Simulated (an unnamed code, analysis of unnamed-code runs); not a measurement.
## A hop of N in Zn3SbN3 (Cm), charge +3

Wanted: path and barrier of a jump of N in Zn3SbN3 (Cm) at charge +3. The case: V_N hop (3.2 Å), in a cell of 56 host atoms with 1 N taken out.

Calculated with the unnamed code; plane-wave PAW DFT, PBEsol; nudged elastic band between two relaxed defect structures at fixed charge in a uniform background.

### Step 1. Set-up

The cell holds 55 atoms: 24 Zn, 8 Sb and 23 N. Cell: a = 9.402 Å, b = 9.402 Å, c = 11.075 Å, α = 114.5°, β = 114.5°, γ = 88.1°. It derives from Zn3SbN3 (space group Cm). Nearest the centre at fractional (0.472, 0.590, 0.472): Sb4 at 1.29 Å, N20 at 1.58 Å, Zn43 at 2.34 Å, Zn16 at 2.49 Å, N33 at 2.69 Å, Zn52 at 2.71 Å, Zn15 at 2.78 Å, N47 at 2.94 Å. The cell carries charge +3.

Coordinates:

```xyz
55
Lattice="6.7597 -6.5343 0.0061 6.7597 6.5343 0.0061 -6.3964 0.0000 9.0407" Properties=species:S:1:pos:R:3 pbc="T T T"
Zn   -0.4041    0.0000    3.9840
Zn    1.6064   -1.4483    2.1727
Zn    1.6064    1.4483    2.1727
Sb    3.1510    0.0000    4.5261
N    -0.0531    1.7319    3.1623
N    -0.0531   -1.7319    3.1623
N     1.4415    0.0000    0.8548
Zn   -3.6023    0.0000    8.5043
Zn   -1.5918   -1.4483    6.6930
Zn   -1.5918    1.4483    6.6930
Sb   -0.0471    0.0000    9.0464
N    -3.2513    1.7319    7.6827
N    -3.2513   -1.7319    7.6827
N    -1.7566    0.0000    5.3751
Zn    2.9758    3.2672    3.9871
Zn    4.9862    1.8189    2.1758
Zn    4.9862    4.7155    2.1758
Sb    6.5309    3.2672    4.5292
N     3.3267    4.9991    3.1654
N     3.3267    1.5352    3.1654
N     4.8214    3.2672    0.8578
Zn   -0.2224    3.2672    8.5074
Zn    1.7880    1.8189    6.6961
Zn    1.7880    4.7155    6.6961
Sb    3.3327    3.2672    9.0495
N     0.1286    4.9991    7.6857
N     0.1286    1.5352    7.6857
N     1.6232    3.2672    5.3782
Zn    2.9758   -3.2672    3.9871
Zn    4.9862   -4.7155    2.1758
Zn    4.9862   -1.8189    2.1758
Sb    6.5309   -3.2672    4.5292
N     3.3267   -1.5352    3.1654
N     3.3267   -4.9991    3.1654
N     4.8214   -3.2672    0.8578
Zn   -0.2224   -3.2672    8.5074
Zn    1.7880   -4.7155    6.6961
Zn    1.7880   -1.8189    6.6961
Sb    3.3327   -3.2672    9.0495
N     0.1286   -1.5352    7.6857
N     0.1286   -4.9991    7.6857
N     1.6232   -3.2672    5.3782
Zn    6.3557    0.0000    3.9901
Zn    8.3661   -1.4483    2.1788
Zn    8.3661    1.4483    2.1788
Sb    9.9108    0.0000    4.5322
N     6.7066    1.7319    3.1684
N     6.7066   -1.7319    3.1684
N     8.2013    0.0000    0.8609
Zn    3.1575    0.0000    8.5105
Zn    5.1679   -1.4483    6.6992
Zn    5.1679    1.4483    6.6992
Sb    6.7126    0.0000    9.0526
N     3.5084    1.7319    7.6888
N     3.5084   -1.7319    7.6888
```

The cell's shortest repeat is 9.4 Å.

### Step 2. Relaxation of the start point, charge +3

The ends come first: from an unrelaxed start the top is counted from too high an energy, and the barrier comes out too low. Small random displacements break the symmetry of the ideal sites, so that the defect can distort if it gains by it. The charge of +3 is set by the electron count, and a uniform background keeps the cell neutral.

File qp3.start/input.yaml:

```yaml
crystal:
  lattice:
    - [6.75971426, -6.53433939, 0.00612541]
    - [6.75971426, 6.53433939, 0.00612541]
    - [-6.39637934, 0.0, 9.04065438]
  atoms:
    - { symbol: Zn, position: [0.17849326, 0.17849326, 0.44043488] }
    - { symbol: Zn, position: [0.34319894, 0.12155238, 0.24001245] }
    - { symbol: Zn, position: [0.12155238, 0.34319894, 0.24001245] }
    - { symbol: Sb, position: [0.46963901, 0.46963901, 0.50000293] }
    - { symbol: "N", position: [0.02893677, 0.29398648, 0.34957044] }
    - { symbol: "N", position: [0.29398648, 0.02893677, 0.34957044] }
    - { symbol: "N", position: [0.15126316, 0.15126316, 0.09434241] }
    - { symbol: Zn, position: [0.17849326, 0.17849326, 0.94043488] }
    - { symbol: Zn, position: [0.34319894, 0.12155238, 0.74001245] }
    - { symbol: Zn, position: [0.12155238, 0.34319894, 0.74001245] }
    - { symbol: Sb, position: [0.46963901, 0.46963901, 1.00000293] }
    - { symbol: "N", position: [0.02893677, 0.29398648, 0.84957044] }
    - { symbol: "N", position: [0.29398648, 0.02893677, 0.84957044] }
    - { symbol: "N", position: [0.15126316, 0.15126316, 0.59434241] }
    - { symbol: Zn, position: [0.17849326, 0.67849326, 0.44043488] }
    - { symbol: Zn, position: [0.34319894, 0.62155238, 0.24001245] }
    - { symbol: Zn, position: [0.12155238, 0.84319894, 0.24001245] }
    - { symbol: Sb, position: [0.46963901, 0.96963901, 0.50000293] }
    - { symbol: "N", position: [0.02893677, 0.79398648, 0.34957044] }
    - { symbol: "N", position: [0.29398648, 0.52893677, 0.34957044] }
    - { symbol: "N", position: [0.15126316, 0.65126316, 0.09434241] }
    - { symbol: Zn, position: [0.17849326, 0.67849326, 0.94043488] }
    - { symbol: Zn, position: [0.34319894, 0.62155238, 0.74001245] }
    - { symbol: Zn, position: [0.12155238, 0.84319894, 0.74001245] }
    - { symbol: Sb, position: [0.46963901, 0.96963901, 1.00000293] }
    - { symbol: "N", position: [0.02893677, 0.79398648, 0.84957044] }
    - { symbol: "N", position: [0.29398648, 0.52893677, 0.84957044] }
    - { symbol: "N", position: [0.15126316, 0.65126316, 0.59434241] }
    - { symbol: Zn, position: [0.67849326, 0.17849326, 0.44043488] }
    - { symbol: Zn, position: [0.84319894, 0.12155238, 0.24001245] }
    - { symbol: Zn, position: [0.62155238, 0.34319894, 0.24001245] }
    - { symbol: Sb, position: [0.96963901, 0.46963901, 0.50000293] }
    - { symbol: "N", position: [0.52893677, 0.29398648, 0.34957044] }
    - { symbol: "N", position: [0.79398648, 0.02893677, 0.34957044] }
    - { symbol: "N", position: [0.65126316, 0.15126316, 0.09434241] }
    - { symbol: Zn, position: [0.67849326, 0.17849326, 0.94043488] }
    - { symbol: Zn, position: [0.84319894, 0.12155238, 0.74001245] }
    - { symbol: Zn, position: [0.62155238, 0.34319894, 0.74001245] }
    - { symbol: Sb, position: [0.96963901, 0.46963901, 1.00000293] }
    - { symbol: "N", position: [0.52893677, 0.29398648, 0.84957044] }
    - { symbol: "N", position: [0.79398648, 0.02893677, 0.84957044] }
    - { symbol: "N", position: [0.65126316, 0.15126316, 0.59434241] }
    - { symbol: Zn, position: [0.67849326, 0.67849326, 0.44043488] }
    - { symbol: Zn, position: [0.84319894, 0.62155238, 0.24001245] }
    - { symbol: Zn, position: [0.62155238, 0.84319894, 0.24001245] }
    - { symbol: Sb, position: [0.96963901, 0.96963901, 0.50000293] }
    - { symbol: "N", position: [0.52893677, 0.79398648, 0.34957044] }
    - { symbol: "N", position: [0.79398648, 0.52893677, 0.34957044] }
    - { symbol: "N", position: [0.65126316, 0.65126316, 0.09434241] }
    - { symbol: Zn, position: [0.67849326, 0.67849326, 0.94043488] }
    - { symbol: Zn, position: [0.84319894, 0.62155238, 0.74001245] }
    - { symbol: Zn, position: [0.62155238, 0.84319894, 0.74001245] }
    - { symbol: Sb, position: [0.96963901, 0.96963901, 1.00000293] }
    - { symbol: "N", position: [0.52893677, 0.79398648, 0.84957044] }
    - { symbol: "N", position: [0.79398648, 0.52893677, 0.84957044] }
total_charge: 3
basis:
  ecutwfc: 420
  xc_grid: 2
hamiltonian:
  xc: pbesol
kpoints:
  mp_grid: { grid: [1, 1, 1], shift: [0.25, 0.25, 0.25] }
scf:
  occupations: { method: fixed }
  max_iter: 100
output:
  forces: true
relax:
  f_tol: 0.02
  max_steps: 70
  random_displacement: { amplitude: 0.03, seed: 1692 }
```

Command:

```sh
> dft run input.yaml --threads 32 --pin off --max-ram 84787MiB --backend cuda --events-out ev --progress --plain --runs-dir out --max-vram 78GiB
```

Log:

```text
[... repeated set-up lines and file paths are left out, and long positions are rounded to six places ...]
[...]
Engine: dft, aarch64-unknown-linux-gnu
[...]
Pseudopotential: Zn, paw, valence charge 12, recommended cutoff 420 eV (normal), Zn.paw
Pseudopotential: Sb, paw, valence charge 15, recommended cutoff 420 eV (normal), Sb.paw
Pseudopotential: N, paw, valence charge 5, recommended cutoff 420 eV (normal), N.paw
Functional definition: PBEsol
[...]
Crystal: 55 atoms, lattice volume = 799.168 Å³
Basis set: ecut = 420 eV, 15649 PW (Γ), exchange–correlation on 128×128×150 points (8 copies of the dense FFT grid, shifted against one another)
Bands: 315, of which v1, the nominal top of the filled ones, is band 260 counted from 1 (259 counted from 0)
[...]
k-points: 1
[...]
SCF 1 converged in 10 iterations: F = -138732.622426 eV  dr2 = 7.49e-6
[...]
relax step   1: F+E_penalty+E_count = -138732.62242576 eV  Δ(F+E_penalty+E_count) = +0.000e0 eV  max|allowed force component| = 1.132e0 eV/Å  Δτ_max = 0.0000 Å  (10 SCF iters, dr2 threshold 1.00e-5 eV [...]
[... the SCF cycles and remarks between the steps are left out from here to the last step ...]
relax step   9: F+E_penalty+E_count = -138733.50200297 eV  Δ(F+E_penalty+E_count) = -1.199e-3 eV  max|allowed force component| = 5.165e-2 eV/Å  Δτ_max = 0.0326 Å  (6 SCF iters, dr2 threshold 1.01e-5 e [...]
relax step  10: F+E_penalty+E_count = -138733.50350645 eV  Δ(F+E_penalty+E_count) = -1.503e-3 eV  max|allowed force component| = 1.940e-2 eV/Å  Δτ_max = 0.0171 Å  (7 SCF iters, dr2 threshold 4.54e-7 e [...]
[...]
relax step  11: F+E_penalty+E_count = -138733.50350649 eV  Δ(F+E_penalty+E_count) = -4.214e-8 eV  max|allowed force component| = 1.943e-2 eV/Å  Δτ_max = 0.0000 Å  (2 SCF iters, accepted)
[...]
--- Relaxed structure (11 steps of the walk, 10 accepted, 0 SCFs on fresh bases) ---
[...]
```

It took 5.8 s on 1 × NVIDIA GB200 with 32 threads of Arm Neoverse V2, shared host; peak memory 1.4 GiB; 25 s of CPU time.

Relaxation path:

```
step  energy less that of the first step (eV)  largest force component (eV/Å)
   1                                   0.0000                          1.1316
   2                                  -0.5099                          0.6487
   3                                  -0.7114                          0.3354
   4                                  -0.6865                          0.4368
   5                                  -0.8065                          0.1797
   6                                  -0.8408                          0.1373
   7                                  -0.8721                          0.1102
   8                                  -0.8784                          0.1252
   9                                  -0.8796                          0.0516
  10                                  -0.8811                          0.0194
  11                                  -0.8811                          0.0194
```

Relaxation step 4 was tried and not accepted.

The atoms that moved most (Å, from the sites as typed, ahead of the random displacement, the mean shift of all atoms taken out):

```csv
atom,dx,dy,dz,length
Sb4,0.355,0.000,-0.140,0.381
Zn51,-0.010,-0.309,0.154,0.345
Zn52,-0.010,0.309,0.154,0.345
Zn43,0.238,0.000,-0.238,0.336
Zn31,0.003,-0.048,-0.055,0.073
Zn16,0.003,0.048,-0.055,0.073
Zn2,-0.061,0.027,0.001,0.067
Zn3,-0.061,-0.027,0.001,0.067
```

Neighbours of N20 at the end:

```csv
atom,distance (Å)
Zn15,1.955
Zn16,1.990
Zn3,1.992
Sb4,2.015
N33,3.099
N28,3.269
N21,3.273
N7,3.331
N5,3.386
N47,3.389
```

This step gave:

```yaml
free_energy: -138733.5035 eV
r_m_s_move_of_the_farther_half_of_the_atoms: 0.04273 Å
largest_move_from_the_ideal_geometry_of_this_structure_a_common_shift_of_the_far_atoms_taken_out: 0.3888 Å
```

The relaxation gained 0.881 eV and ended with a largest force component of 0.019 eV/Å.

### Step 3. Relaxation of the end point, charge +3

The end point is relaxed in the same cell and settings, so that the two energies compare. Atoms more than 3.2 Å from the middle of the hop start where the first relaxation left them, the nearer ones on or close to their ideal places, with small random displacements.

File qp3.end/input.yaml:

```yaml
crystal:
  lattice:
    - [6.75971426, -6.53433939, 0.00612541]
    - [6.75971426, 6.53433939, 0.00612541]
    - [-6.39637934, 0.0, 9.04065438]
  atoms:
    - { symbol: Zn, position: [0.17586013, 0.1761492, 0.44110765] }
    - { symbol: Zn, position: [0.33608213, 0.11890016, 0.23913138] }
    - { symbol: Zn, position: [0.11863509, 0.33641559, 0.23914395] }
    - { symbol: Sb, position: [0.46963901, 0.46963901, 0.50000293] }
    - { symbol: "N", position: [0.02859149, 0.29393832, 0.35380731] }
    - { symbol: "N", position: [0.29362321, 0.02885813, 0.35377566] }
    - { symbol: "N", position: [0.14821857, 0.14853167, 0.0923612] }
    - { symbol: Zn, position: [0.17824501, 0.17852605, 0.94112122] }
    - { symbol: Zn, position: [0.3399823, 0.12237626, 0.74250714] }
    - { symbol: Zn, position: [0.12205286, 0.34030152, 0.74249548] }
    - { symbol: Sb, position: [0.4706186, 0.4709442, 1.00125945] }
    - { symbol: "N", position: [0.02792445, 0.29422954, 0.85253626] }
    - { symbol: "N", position: [0.2939474, 0.02820636, 0.85254026] }
    - { symbol: "N", position: [0.15026648, 0.15057555, 0.59577697] }
    - { symbol: Zn, position: [0.17849326, 0.67849326, 0.44043488] }
    - { symbol: Zn, position: [0.34319894, 0.62155238, 0.24001245] }
    - { symbol: Zn, position: [0.12068341, 0.84477089, 0.24251712] }
    - { symbol: Sb, position: [0.47070783, 0.9727318, 0.50449393] }
    - { symbol: "N", position: [0.02782709, 0.7924842, 0.34993588] }
    - { symbol: "N", position: [0.650639, 0.650639, 0.593905] }
    - { symbol: "N", position: [0.14709101, 0.65674499, 0.09208497] }
    - { symbol: Zn, position: [0.18480153, 0.68299859, 0.9432874] }
    - { symbol: Zn, position: [0.33777401, 0.62078368, 0.74137699] }
    - { symbol: Zn, position: [0.12341666, 0.84261063, 0.73676917] }
    - { symbol: Sb, position: [0.47102609, 0.9699902, 1.00150376] }
    - { symbol: "N", position: [0.02491888, 0.79006589, 0.84167004] }
    - { symbol: "N", position: [0.2922773, 0.52700192, 0.85031999] }
    - { symbol: "N", position: [0.15393177, 0.64963517, 0.59277555] }
    - { symbol: Zn, position: [0.67798326, 0.17779855, 0.43925804] }
    - { symbol: Zn, position: [0.84449996, 0.12098109, 0.24249782] }
    - { symbol: Zn, position: [0.62205424, 0.33663179, 0.23300347] }
    - { symbol: Sb, position: [0.97245094, 0.47101333, 0.50453287] }
    - { symbol: "N", position: [0.52893677, 0.29398648, 0.34957044] }
    - { symbol: "N", position: [0.79219271, 0.02813429, 0.34992081] }
    - { symbol: "N", position: [0.6564372, 0.14738068, 0.0920742] }
    - { symbol: Zn, position: [0.68267257, 0.1851134, 0.94327948] }
    - { symbol: Zn, position: [0.84230935, 0.12369805, 0.73674109] }
    - { symbol: Zn, position: [0.62047896, 0.33810136, 0.74137857] }
    - { symbol: Sb, position: [0.96972313, 0.47131806, 1.00150653] }
    - { symbol: "N", position: [0.52666254, 0.29260174, 0.85030491] }
    - { symbol: "N", position: [0.78975789, 0.02525042, 0.84167547] }
    - { symbol: "N", position: [0.64931129, 0.15424189, 0.59274656] }
    - { symbol: Zn, position: [0.67849326, 0.67849326, 0.44043488] }
    - { symbol: Zn, position: [0.84451357, 0.61906131, 0.23498246] }
    - { symbol: Zn, position: [0.61877817, 0.84480877, 0.23497286] }
    - { symbol: Sb, position: [0.96818411, 0.9684922, 0.49944964] }
    - { symbol: "N", position: [0.52893677, 0.79398648, 0.34957044] }
    - { symbol: "N", position: [0.7946755, 0.52533521, 0.35098319] }
    - { symbol: "N", position: [0.65211242, 0.65241106, 0.09345161] }
    - { symbol: Zn, position: [0.67631454, 0.6766195, 0.93724931] }
    - { symbol: Zn, position: [0.87364541, 0.6049916, 0.75605982] }
    - { symbol: Zn, position: [0.62155238, 0.84319894, 0.74001245] }
    - { symbol: Sb, position: [0.96562687, 0.9659386, 0.99374843] }
    - { symbol: "N", position: [0.52291367, 0.78735788, 0.84418906] }
    - { symbol: "N", position: [0.78708173, 0.5232157, 0.84421631] }
total_charge: 3
basis:
  ecutwfc: 420
  xc_grid: 2
hamiltonian:
  xc: pbesol
kpoints:
  mp_grid: { grid: [1, 1, 1], shift: [0.25, 0.25, 0.25] }
scf:
  occupations: { method: fixed }
  max_iter: 100
output:
  forces: true
relax:
  f_tol: 0.02
  max_steps: 70
  random_displacement: { amplitude: 0.01, seed: 1692 }
```

Log:

```text
[...]
Crystal: 55 atoms, lattice volume = 799.168 Å³
Basis set: ecut = 420 eV, 15649 PW (Γ), exchange–correlation on 128×128×150 points (8 copies of the dense FFT grid, shifted against one another)
Bands: 315, of which v1, the nominal top of the filled ones, is band 260 counted from 1 (259 counted from 0)
[...]
k-points: 1
[...]
SCF 1 converged in 10 iterations: F = -138732.182885 eV  dr2 = 6.52e-6
[...]
relax step   1: F+E_penalty+E_count = -138732.18288492 eV  Δ(F+E_penalty+E_count) = +0.000e0 eV  max|allowed force component| = 1.085e0 eV/Å  Δτ_max = 0.0000 Å  (10 SCF iters, dr2 threshold 1.00e-5 eV [...]
[...]
relax step   9: F+E_penalty+E_count = -138733.36399037 eV  Δ(F+E_penalty+E_count) = -1.055e-2 eV  max|allowed force component| = 4.225e-1 eV/Å  Δτ_max = 0.1963 Å  (7 SCF iters, dr2 threshold 9.70e-6 e [...]
[...]
relax step  14: F+E_penalty+E_count = -138733.37527546 eV  Δ(F+E_penalty+E_count) = -2.907e-4 eV  max|allowed force component| = 1.428e-2 eV/Å  Δτ_max = 0.0117 Å  (7 SCF iters, accepted)
[...]
--- Relaxed structure (14 steps of the walk, 13 accepted, 0 SCFs on fresh bases) ---
[...]
```

The job ended after 7 s (1 × NVIDIA GB200 with 32 threads; peak memory 1.3 GiB; 33 s of CPU time).

Relaxation path:

```csv
step,energy less that of the first step (eV),largest force component (eV/Å)
1,0.0000,1.0845
2,-0.5096,0.8129
3,-0.9293,0.3866
4,-1.0807,0.2746
5,-1.1057,0.2276
6,-1.1467,0.1076
7,-1.1589,0.1504
8,-1.1706,0.1217
9,-1.1811,0.4225
10,-1.1886,0.1029
11,-1.1890,0.0778
12,-1.1883,0.0555
13,-1.1921,0.0235
14,-1.1924,0.0143
```

Relaxation step 12 was tried and not accepted.

The atoms that moved most (Å, from the sites as typed, ahead of the random displacement):

| atom | dx | dy | dz | length |
| --- | --- | --- | --- | --- |
| Sb4 | 0.371 | 0.263 | -0.492 | 0.670 |
| Zn3 | -0.303 | 0.251 | -0.354 | 0.529 |
| Zn16 | 0.445 | 0.073 | -0.196 | 0.492 |
| Zn15 | -0.098 | 0.354 | 0.234 | 0.435 |
| Zn51 | -0.098 | 0.233 | -0.155 | 0.296 |
| Zn43 | 0.142 | -0.048 | 0.131 | 0.200 |
| N28 | -0.031 | -0.143 | 0.070 | 0.162 |
| Zn23 | 0.037 | -0.086 | 0.128 | 0.158 |

Neighbours of N20 at the end:

```
atom  distance (Å)
Zn51         1.972
Zn52         1.978
 Sb4         1.993
Zn43         2.000
 N33         3.155
 N48         3.248
 N54         3.252
 N47         3.270
 N26         3.294
 N55         3.295
```

Numbers from this step:

```
free energy                                                                                       : -138733.3753 eV
r.m.s. move of the farther half of the atoms                                                      : 0.05402 Å
largest move from the ideal geometry of this structure, a common shift of the far atoms taken out : 0.6771 Å
```

The relaxation gained 1.192 eV and ended with a largest force component of 0.014 eV/Å. The end lies 0.128 eV above the start.

(Continued in part 2 of 3.)

[Logs are printed without paths, hosts, clocks, repeated set-up lines and the standing remarks that a program may print on its own settings, such as how far it seeks lower states.]

[Hosts, paths, dates, database ids (printed as entryN), source tags and the programs' standing remarks are cut or masked in the printed files.]
